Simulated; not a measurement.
# The VSi2N4 monolayer between two gates

How does the VSi2N4 monolayer take up charge from its gate?

Main program and level: unnamed code; plane-wave DFT, PBE-D3(BJ), built-in PAW, in the first sound run; inputs show where later runs differ.

Most raw output is cut from this account.

### 1. Starting point

The cell holds 7 atoms: 4 N, 2 Si and 1 V. Its edges and angles: a = 2.920 Å, b = 2.920 Å, c = 44.631 Å, α = 90.0°, β = 90.0°, γ = 120.0°. Vacuum lies along c.

Coordinates:

```xyz
7
Lattice="2.9200 0.0000 0.0000 -1.4600 2.5288 0.0000 0.0000 0.0000 44.6308" Properties=species:S:1:pos:R:3
N     0.0000    0.0000   18.9000
Si    0.0000    1.6859   19.3694
N     0.0000    1.6859   21.1194
V     0.0000    0.0000   22.3154
N     0.0000    1.6859   23.5114
Si    0.0000    1.6859   25.2614
N     0.0000    0.0000   25.7308
```

### 2. Relaxing the slab

The starting cell is a guess, so the in-plane lattice and the atoms are relaxed first, with the slab cut off from its images along the normal.

File input.yaml:

```yaml
crystal:
  lattice:
    - [2.92, 0.0, 0.0]
    - [-1.46, 2.5287941791, 0.0]
    - [0.0, 0.0, 44.6308141166]
  atoms:
    - { symbol: "N", position: [0.0, 0.0, 0.423474238] }
    - { symbol: Si, position: [0.3333333333, 0.6666666667, 0.4339923585] }
    - { symbol: "N", position: [0.3333333333, 0.6666666667, 0.4732029361] }
    - { symbol: V, position: [0.0, 0.0, 0.5], spin: 1.0 }
    - { symbol: "N", position: [0.3333333333, 0.6666666667, 0.5267970639] }
    - { symbol: Si, position: [0.3333333333, 0.6666666667, 0.5660076415] }
    - { symbol: "N", position: [0.0, 0.0, 0.576525762] }
  periodic: [true, true, false]
magnetization:
  spin_polarized: true
kpoints:
  mp_grid: { grid: [12, 12, 1] }
hamiltonian:
  xc: pbe
  dispersion: d3bj
scf:
  occupations: { method: fermi_dirac, width: 0.05 }
  convergence: { dr2_threshold: 1.0e-09 }
relax:
  f_tol: 0.004
  max_steps: 90
  cell: {}
output:
  write_potential: true
  write_density: true
  volumetric_format: npy
```

The run is started by

```
$ dft run input.yaml --threads 4 --pin off --max-ram 12288MiB --backend cpu --events-out ev --progress --plain --runs-dir out
```

Elapsed: 100 s, on 4 threads of Intel Xeon Platinum 8559C (Emerald Rapids), shared host; peak memory 0.85 GiB; 6 min of CPU time.

Step by step:

```
step  energy less that of the first step (eV)  largest force component (eV/Å)  volume (Å³)
   1                                   0.0000                          1.0528       329.56
   2                                  -0.1620                          0.2337       321.85
   3                                  -0.1798                          0.0706       317.51
   4                                  -0.1796                          0.1423       317.30
   5                                  -0.1801                          0.0150       317.62
   6                                  -0.1801                          0.0049       317.72
   7                                  -0.1801                          0.0001       317.70
  8*                                  -0.1735                          0.0004       317.70
   9                                  -0.1737                          0.0012       317.53
 10*                                  -0.1735                          0.0012       317.53
```

Relaxation steps marked * repeat the geometry before them on a plane-wave basis chosen anew for their cell, so energy and pressure can jump there. Relaxation step 4 was tried and not accepted.

The run keeps the 12 symmetry operations that it works with, so distortions that break them were not tested.

```
cell as run  before  after  change
      a (Å)   2.920  2.866  -1.8 %
      b (Å)   2.920  2.866  -1.8 %
```

The atoms that moved most (Å, along periodic axes as changes of fractional coordinates times the final cell, across vacuum about the mean position):

```
atom     dx     dy      dz  length
  N7  0.000  0.000   0.034   0.034
  N1  0.000  0.000  -0.034   0.034
  N3  0.000  0.000   0.034   0.034
  N5  0.000  0.000  -0.034   0.034
 Si2  0.000  0.000   0.033   0.033
 Si6  0.000  0.000  -0.033   0.033
```

The relaxed structure:

```xyz
7
Lattice="2.8662 0.0000 0.0000 -1.4331 2.4822 0.0000 0.0000 0.0000 44.6308" Properties=species:S:1:pos:R:3
N     0.0000    0.0000   18.8659
Si    0.0000    1.6548   19.4023
N     0.0000    1.6548   21.1530
V     0.0000    0.0000   22.3154
N     0.0000    1.6548   23.4778
Si    0.0000    1.6548   25.2285
N     0.0000    0.0000   25.7649
```

This step gave:

| Property | Result |
| --- | --- |
| energy at zero smearing | -5728.2467 eV |
| total moment | 0.9705 μB |
| site moments | 0.002747, 0.002827, -0.03637, 0.7240, -0.03637, 0.002827, 0.002747 μB |

Site moment by atom:

```
atom  site moment (μB)
  N1             0.003
 Si2             0.003
  N3            -0.036
  V4             0.724
  N5            -0.036
 Si6             0.003
  N7             0.003
```

The lattice constant a goes from 2.920 to 2.866 Å.

### 3. Gated layer, added electrons 0

The slab is cut off from its images along the normal. A charged sheet stands for each gate, the layer takes the opposite charge, and a barrier ahead of the sheet keeps electrons from leaking to it. The uncharged case sets the zero; a dense mesh is needed because few carriers fill a small part of the zone.

The cell differs from the one that the last finished run ended in (c 44.631 → 43.699 Å).

File input.yaml:

```yaml
crystal:
  lattice:
    - [2.8662241382, 0.0, 0.0]
    - [-1.4331120691, 2.4822229167, 0.0]
    - [0.0, 0.0, 43.6989233752]
  atoms:
    - { symbol: "N", position: [0.0, 0.0, 0.4210630052] }
    - { symbol: Si, position: [0.3333333333, 0.6666666667, 0.4333369692] }
    - { symbol: "N", position: [0.3333333333, 0.6666666667, 0.4734004558], spin: -0.04 }
    - { symbol: V, position: [0.0, 0.0, 0.5], spin: 0.72 }
    - { symbol: "N", position: [0.3333333333, 0.6666666667, 0.5265995442], spin: -0.04 }
    - { symbol: Si, position: [0.3333333333, 0.6666666667, 0.5666630308] }
    - { symbol: "N", position: [0.0, 0.0, 0.5789369948] }
  periodic: [true, true, false]
  symmetry: { detect: true }
magnetization:
  spin_polarized: true
kpoints:
  mp_grid: { grid: [60, 60, 1] }
  band_path:
    path: [[0, 0, 0], [0.5, 0, 0], [0.33333333, 0.33333333, 0], [0, 0, 0]]
    npoints: 16
hamiltonian:
  xc: pbe
  dispersion: d3bj
scf:
  occupations: { method: fermi_dirac, width: 0.02585 }
  convergence: { dr2_threshold: 1.0e-10 }
output:
  forces: true
  eigenvalues: true
  dos: { projected: true, e_range: [-3, 3], de: 0.01 }
  write_potential: true
  write_density: true
  volumetric_format: npy
  elf: true
external_charges:
  - { charge: 0, barrier: 10, axis: 3, height: 28.299, sigma: 0.25 }
  - { charge: 0, barrier: 10, axis: 3, height: 15.4, sigma: 0.25 }
```

Wall time 4.7 min (4 threads); peak memory 3.9 GiB; 18 min of CPU time.

Numbers from this step:

| Property | Result |
| --- | --- |
| energy at zero smearing | -5728.2423 eV |
| total moment | 0.9958 μB |
| site moments | 0.003019, 0.002985, -0.03700, 0.7418, -0.03700, 0.002985, 0.003019 μB |
| gap along the path | 0.1493 eV |
| gap, the smaller of path and mesh | 0.1491 eV |
| potential beyond the upper barrier and gate, less the barrier, from the Fermi level | 5.439 eV |

Running mean over a fixed 2.8 Å (it still follows the layers) of the planar mean; beyond a gate it holds the 10 eV model barrier. The electron's electrostatic potential energy less the Fermi level by z:

z (Å), electron's electrostatic potential energy less the Fermi level (eV) and a bar from the least value:
```
        4       15.4 ##############################
        6       15.4 ##############################
        8       15.4 ##############################
       10       15.4 ##############################
       12       15.4 ##############################
       14       15.1 ##############################
       16        8.1 #####################
       18       -6.5 ####
       20       -9.0 #
       22       -9.6 
       24      -10.0 
       26       -4.4 #######
       28        9.3 #######################
       30       15.4 ##############################
       32       15.4 ##############################
       34       15.4 ##############################
       36       15.4 ##############################
       38       15.4 ##############################
       40       15.4 ##############################
```

The density of states has structure finer than the step of the table below, so its rows give means over 0.1 eV, whole bins alone (the curve runs from -3 to 2.11 eV). Peaks (eV: height): total -2.34: 6.84, -2.14: 9.22, -1.74: 4.83, -0.98: 7.51, 0.14: 7.30, 1.87: 3.59; up -2.19: 5.46, -1.75: 2.66, -0.98: 7.51, 1.87: 3.59; down -2.80: 2.33, -2.41: 2.28, -2.34: 4.10, -2.14: 5.80, -1.74: 2.73, 0.14: 7.30.

Table of density of states by energy, zero at the Fermi level of the run, which the smearing sets inside the gap; means over each step; values in states/eV a cell:

```
energy (eV)    total       up     down
       -2.9     3.89     1.82     2.07
       -2.8     3.77     1.84     1.94
       -2.7     3.72     1.85     1.86
       -2.6     3.98     1.92     2.06
       -2.5     3.60     1.91     1.69
       -2.4     5.35     2.88     2.47
       -2.3     6.17     2.81     3.36
       -2.2     8.08     4.29     3.79
       -2.1     6.63     2.55     4.07
       -2.0     4.16     1.86     2.30
       -1.9     3.29     1.42     1.87
       -1.8     2.95     1.47     1.47
       -1.7     1.78    0.798    0.982
       -1.6    0.854    0.415    0.439
       -1.5    0.748    0.353    0.395
       -1.4  0.00902        0  0.00902
       -1.3        0        0        0
       -1.2        0        0        0
       -1.1        0        0        0
       -1.0     2.88     2.88        0
       -0.9     2.47     2.47        0
       -0.8     1.38     1.38        0
       -0.7    0.981    0.981        0
       -0.6    0.746    0.746        0
       -0.5    0.579    0.579        0
       -0.4    0.269    0.269        0
       -0.3    0.247    0.247        0
       -0.2    0.253    0.253        0
       -0.1    0.300    0.300        0
        0.0   0.0733   0.0733        0
        0.1     2.06        0     2.06
        0.2     3.13        0     3.13
        0.3     1.44        0     1.44
        0.4    0.872        0    0.872
        0.5    0.341        0    0.341
        0.6    0.295  0.00421    0.291
        0.7    0.449    0.191    0.257
        0.8    0.474    0.238    0.236
        0.9    0.504    0.282    0.223
        1.0    0.556    0.334    0.222
        1.1    0.648    0.402    0.247
        1.2    0.638    0.493    0.145
        1.3    0.622    0.622        0
        1.4    0.820    0.820        0
        1.5     1.04     1.04        0
        1.6     1.37     1.37        0
        1.7     1.81     1.81        0
        1.8     2.39     2.39        0
        1.9     2.62     2.62        0
        2.0     1.91     1.91        0
```

Projected DOS per atom over height of the atomic layer and energy from the Fermi level. Layers: N Si N V N Si N from below.

Ten even steps from '_' (0.00 states/eV) to '@' (2.03 states/eV), each cell a mean:
```
____..**..____
______##______
______==______
______::______
______::______
______::______
______..______
______==______
______@@______
______________
______..______
______::______
______**______
______**______
______________
______________
..__::__::__..
::__++..++__::
##__##==##__##
::__**==**__::
::__==--==__::
::__==--==__::
```
Columns: height of the atomic layer (Å) from 18.4 to 25.3 (not evenly spaced); rows upwards: energy from the Fermi level (eV) from -2.98 to 2.07.

Projected DOS per atom, spin up over height of the atomic layer and energy from the Fermi level. Layers: N Si N V N Si N from below.

Ten even steps from '_' (0.00 states/eV) to '@' (1.51 states/eV), each cell a mean:
```
____..%%..____
____..@@..____
______++______
______--______
______::______
______..______
______________
______________
______________
______..______
______..______
______--______
______%%______
______%%______
______________
______________
..__..__..__..
..__--..--__..
==__==::==__==
::__==--==__::
..__::::::__..
..__::::::__..
```
Columns: height of the atomic layer (Å) from 18.4 to 25.3 (not evenly spaced); rows upwards: energy from the Fermi level (eV) from -2.98 to 2.07.

Projected DOS per atom, spin down over height of the atomic layer and energy from the Fermi level. Layers: N Si N V N Si N from below.

Values in states/eV, 22 rows by 7 columns, each cell a mean:
```
0.00 0.00 0.00 0.02 0.00 0.00 0.00
0.00 0.00 0.00 0.00 0.00 0.00 0.00
0.00 0.00 0.00 0.00 0.00 0.00 0.00
0.00 0.00 0.00 0.03 0.00 0.00 0.00
0.00 0.00 0.01 0.20 0.01 0.00 0.00
0.00 0.00 0.01 0.19 0.01 0.00 0.00
0.00 0.00 0.02 0.25 0.02 0.00 0.00
0.01 0.01 0.04 0.98 0.04 0.01 0.01
0.03 0.02 0.09 2.03 0.09 0.02 0.03
0.00 0.00 0.00 0.00 0.00 0.00 0.00
0.00 0.00 0.00 0.00 0.00 0.00 0.00
0.00 0.00 0.00 0.00 0.00 0.00 0.00
0.00 0.00 0.00 0.00 0.00 0.00 0.00
0.00 0.00 0.00 0.00 0.00 0.00 0.00
0.00 0.00 0.00 0.00 0.00 0.00 0.00
0.08 0.00 0.07 0.01 0.07 0.00 0.08
0.19 0.01 0.31 0.07 0.31 0.01 0.19
0.32 0.01 0.64 0.21 0.64 0.01 0.32
0.77 0.02 0.88 0.44 0.88 0.02 0.77
0.26 0.02 0.66 0.44 0.66 0.02 0.26
0.29 0.02 0.46 0.35 0.46 0.02 0.29
0.32 0.02 0.47 0.38 0.47 0.02 0.32
```
Columns: height of the atomic layer (Å) from 18.4 to 25.3 (not evenly spaced); rows upwards: energy from the Fermi level (eV) from -2.98 to 2.07.

Deep bands are left out, so band numbers here count from the lowest band kept and differ from the log's. Electronic bands along the path, in eV, zero at the Fermi level of the run, which the smearing sets inside the gap; # counts the bands kept:

```
  point  up #12  up #13  up #14  up #15  down #10  down #11  down #12  down #13
      Γ   -1.94   -0.04    2.49    2.49     -1.96     -1.81     -1.81      1.20
halfway   -2.04   -0.80    1.99    2.02     -2.63     -2.44     -2.02      0.38
      M   -1.88   -0.95    1.49    1.53     -2.53     -2.39     -1.85      0.12
halfway   -1.83   -0.74    1.09    2.02     -3.06     -2.15     -1.81      0.24
      K   -1.46   -0.45    0.65    2.46     -3.73     -2.06     -1.45      0.43
halfway   -2.15   -0.92    1.84    2.00     -2.47     -2.27     -2.13      0.24
      Γ   -1.94   -0.04    2.49    2.49     -1.96     -1.81     -1.81      1.20
```

Spin density in the ca plane at fractional y = 0.667, with atoms of Si and N within 0.2 Å of it.

Values in units of 1e-2 e/Å³, 5 rows by 16 columns, each cell a mean:
```
 0.0  0.0  0.0  0.0  0.0  0.0  0.0  0.6  8.0  2.9  0.2  0.0  0.0  0.0  0.0  0.0
 0.0  0.0  0.0  0.0  0.0  0.0  0.1  0.0  4.7  1.6  0.0  0.1  0.0  0.0  0.0  0.0
 0.0  0.0  0.0  0.0  0.0  0.0  0.5 -2.4 -0.1 -2.0 -0.5  0.2  0.0  0.0  0.0  0.0
 0.0  0.0  0.0  0.0  0.0  0.0  0.7 -2.2 -0.7 -2.6  0.1  0.3  0.0  0.0  0.0  0.0
 0.0  0.0  0.0  0.0  0.0  0.0  0.2 -0.7  2.7  0.5 -0.3  0.1  0.0  0.0  0.0  0.0
```
Columns run along c (16.0 Å, from fractional 0.30 to 0.67 of the cell), rows up along a (2.9 Å). Atoms in or near the plane, at fractional coordinates: Si at (0.43, 0.33), N at (0.47, 0.33), N at (0.53, 0.33), Si at (0.57, 0.33).

ELF of down spins in the ca plane at fractional y = 0.667, with atoms of Si and N within 0.2 Å of it. It is the smooth field of the valence electrons, not physical close to the nuclei.

Ten even steps from '0' (0.00) to '9' (0.87), each cell a mean:
```
00000000000000000136788731122111112111478875
00000000000000000136788731112112112111478775
00000000000000000024688633467510267642478763
00000000000000000002465336888841698885245531
00000000000000000001221239954852773798221220
00000000000000000001211239943852772698231210
00000000000000000002454237988841698886235531
00000000000000000024688633578510278743478753
```
Columns run along c (16.0 Å, from fractional 0.24 to 0.61 of the cell), rows up along a (2.9 Å). Atoms in or near the plane, at fractional coordinates: Si at (0.43, 0.33), N at (0.47, 0.33), N at (0.53, 0.33), Si at (0.57, 0.33).

Valence density in the ca plane at fractional y = 0.667, with atoms of Si and N within 0.2 Å of it. It is the smooth field of the valence electrons, not physical close to the nuclei.

Ten steps, logarithmic in the rise over the least value, from '0' (0.0 e/Å³) to '9' (3.5 e/Å³), each cell a mean:
```
00000000000235665433345665443335665421000000
00000000000235665433345665443334665421000000
00000000000135665445565555665445665421000000
00000000000124554567887556887654554320000000
00000000000123433578998657999764344310000000
00000000000123433578998657999763344310000000
00000000000124554567887556888654554310000000
00000000000134665445665555665445665421000000
```
Columns run along c (16.0 Å, from fractional 0.30 to 0.67 of the cell), rows up along a (2.9 Å). Atoms in or near the plane, at fractional coordinates: Si at (0.43, 0.33), N at (0.47, 0.33), N at (0.53, 0.33), Si at (0.57, 0.33).

The gap, the smaller of path and mesh, is 0.149 eV.

### 4. Gated layer, added electrons -1×10¹³ per cm²

input.yaml, the sections that differ from step 3:

```yaml
total_charge: 0.007114
kpoints:
  mp_grid: { grid: [60, 60, 1] }
output:
  forces: true
  eigenvalues: true
  write_potential: true
  write_density: true
  volumetric_format: npy
external_charges:
  - { charge: 0, barrier: 10, axis: 3, height: 28.299, sigma: 0.25 }
  - { charge: -0.003557, axis: 3, height: 29.799, sigma: 0.42 }
  - { charge: 0, barrier: 10, axis: 3, height: 15.4, sigma: 0.25 }
  - { charge: -0.003557, axis: 3, height: 13.9, sigma: 0.42 }
# crystal, magnetization, hamiltonian, scf: as in step 3
```

It took 4.8 min on 4 threads; peak memory 3.9 GiB; 18 min of CPU time.

This step gave:

* energy at zero smearing: -5728.2022 eV
* total moment: 0.9919 μB
* site moments: 0.002979, 0.002925, -0.03713, 0.7396, -0.03713, 0.002925, 0.002979 μB
* potential beyond the upper barrier and gate, less the barrier, from the Fermi level: 5.841 eV

Against the uncharged case this takes -0.40 V.

### 5. Gated layer, added electrons -2×10¹³ per cm²

Changes to input.yaml since step 4:

```diff
@@ -17,3 +17,3 @@
   spin_polarized: true
-total_charge: 0.007114
+total_charge: 0.01423
 kpoints:
@@ -34,4 +34,4 @@
   - { charge: 0, barrier: 10, axis: 3, height: 28.299, sigma: 0.25 }
-  - { charge: -0.003557, axis: 3, height: 29.799, sigma: 0.42 }
+  - { charge: -0.007115, axis: 3, height: 29.799, sigma: 0.42 }
   - { charge: 0, barrier: 10, axis: 3, height: 15.4, sigma: 0.25 }
-  - { charge: -0.003557, axis: 3, height: 13.9, sigma: 0.42 }
+  - { charge: -0.007115, axis: 3, height: 13.9, sigma: 0.42 }
```

Wall time 4.9 min (4 threads); peak memory 3.9 GiB.

Against the uncharged case this takes -0.79 V.

### 6. Gated layer, added electrons -4×10¹³ per cm²

Changes to input.yaml since step 5:

```diff
@@ -17,3 +17,3 @@
   spin_polarized: true
-total_charge: 0.01423
+total_charge: 0.028458
 kpoints:
@@ -34,4 +34,4 @@
   - { charge: 0, barrier: 10, axis: 3, height: 28.299, sigma: 0.25 }
-  - { charge: -0.007115, axis: 3, height: 29.799, sigma: 0.42 }
+  - { charge: -0.014229, axis: 3, height: 29.799, sigma: 0.42 }
   - { charge: 0, barrier: 10, axis: 3, height: 15.4, sigma: 0.25 }
-  - { charge: -0.007115, axis: 3, height: 13.9, sigma: 0.42 }
+  - { charge: -0.014229, axis: 3, height: 13.9, sigma: 0.42 }
```

The job ended after 4.2 min (4 threads; peak memory 3.8 GiB; 16 min of CPU time).

Against the uncharged case this takes -1.56 V.

### 7. Gated layer, added electrons -7×10¹³ per cm²

Changes to input.yaml since step 6:

```diff
@@ -17,3 +17,3 @@
   spin_polarized: true
-total_charge: 0.028458
+total_charge: 0.049802
 kpoints:
@@ -34,4 +34,4 @@
   - { charge: 0, barrier: 10, axis: 3, height: 28.299, sigma: 0.25 }
-  - { charge: -0.014229, axis: 3, height: 29.799, sigma: 0.42 }
+  - { charge: -0.024901, axis: 3, height: 29.799, sigma: 0.42 }
   - { charge: 0, barrier: 10, axis: 3, height: 15.4, sigma: 0.25 }
-  - { charge: -0.014229, axis: 3, height: 13.9, sigma: 0.42 }
+  - { charge: -0.024901, axis: 3, height: 13.9, sigma: 0.42 }
```

Wall time 5 min (4 threads); peak memory 3.8 GiB.

Against the uncharged case this takes -2.73 V.

### 8. Gated layer, added electrons -11×10¹³ per cm²

Changes to input.yaml since step 7:

```diff
@@ -17,3 +17,3 @@
   spin_polarized: true
-total_charge: 0.049802
+total_charge: 0.07826
 kpoints:
@@ -34,4 +34,4 @@
   - { charge: 0, barrier: 10, axis: 3, height: 28.299, sigma: 0.25 }
-  - { charge: -0.024901, axis: 3, height: 29.799, sigma: 0.42 }
+  - { charge: -0.03913, axis: 3, height: 29.799, sigma: 0.42 }
   - { charge: 0, barrier: 10, axis: 3, height: 15.4, sigma: 0.25 }
-  - { charge: -0.024901, axis: 3, height: 13.9, sigma: 0.42 }
+  - { charge: -0.03913, axis: 3, height: 13.9, sigma: 0.42 }
```

The job ended after 4.7 min (4 threads; peak memory 3.9 GiB; 18 min of CPU time).

Against the uncharged case this takes -4.30 V.

(Continued in part 2 of 2.)

[Logs are printed without paths, hosts, clocks, repeated set-up lines and the standing remarks that a program may print on its own settings, such as how far it seeks lower states.]

[Hosts, paths, dates, database ids (printed as entryN), source tags and the programs' standing remarks are cut or masked in the printed files.]

[Maps of the electrostatic potential energy from the program leave out the sawtooth potential of an applied field or a dipole correction, so their vacuum need not be flat; planar profiles and work functions include it.]

[The density of states shown here was stored with 400 of the rows of the run's finer table, so its peaks can read low, often by over a quarter, or be missed, and its means over a window can be off by a tenth or more.]
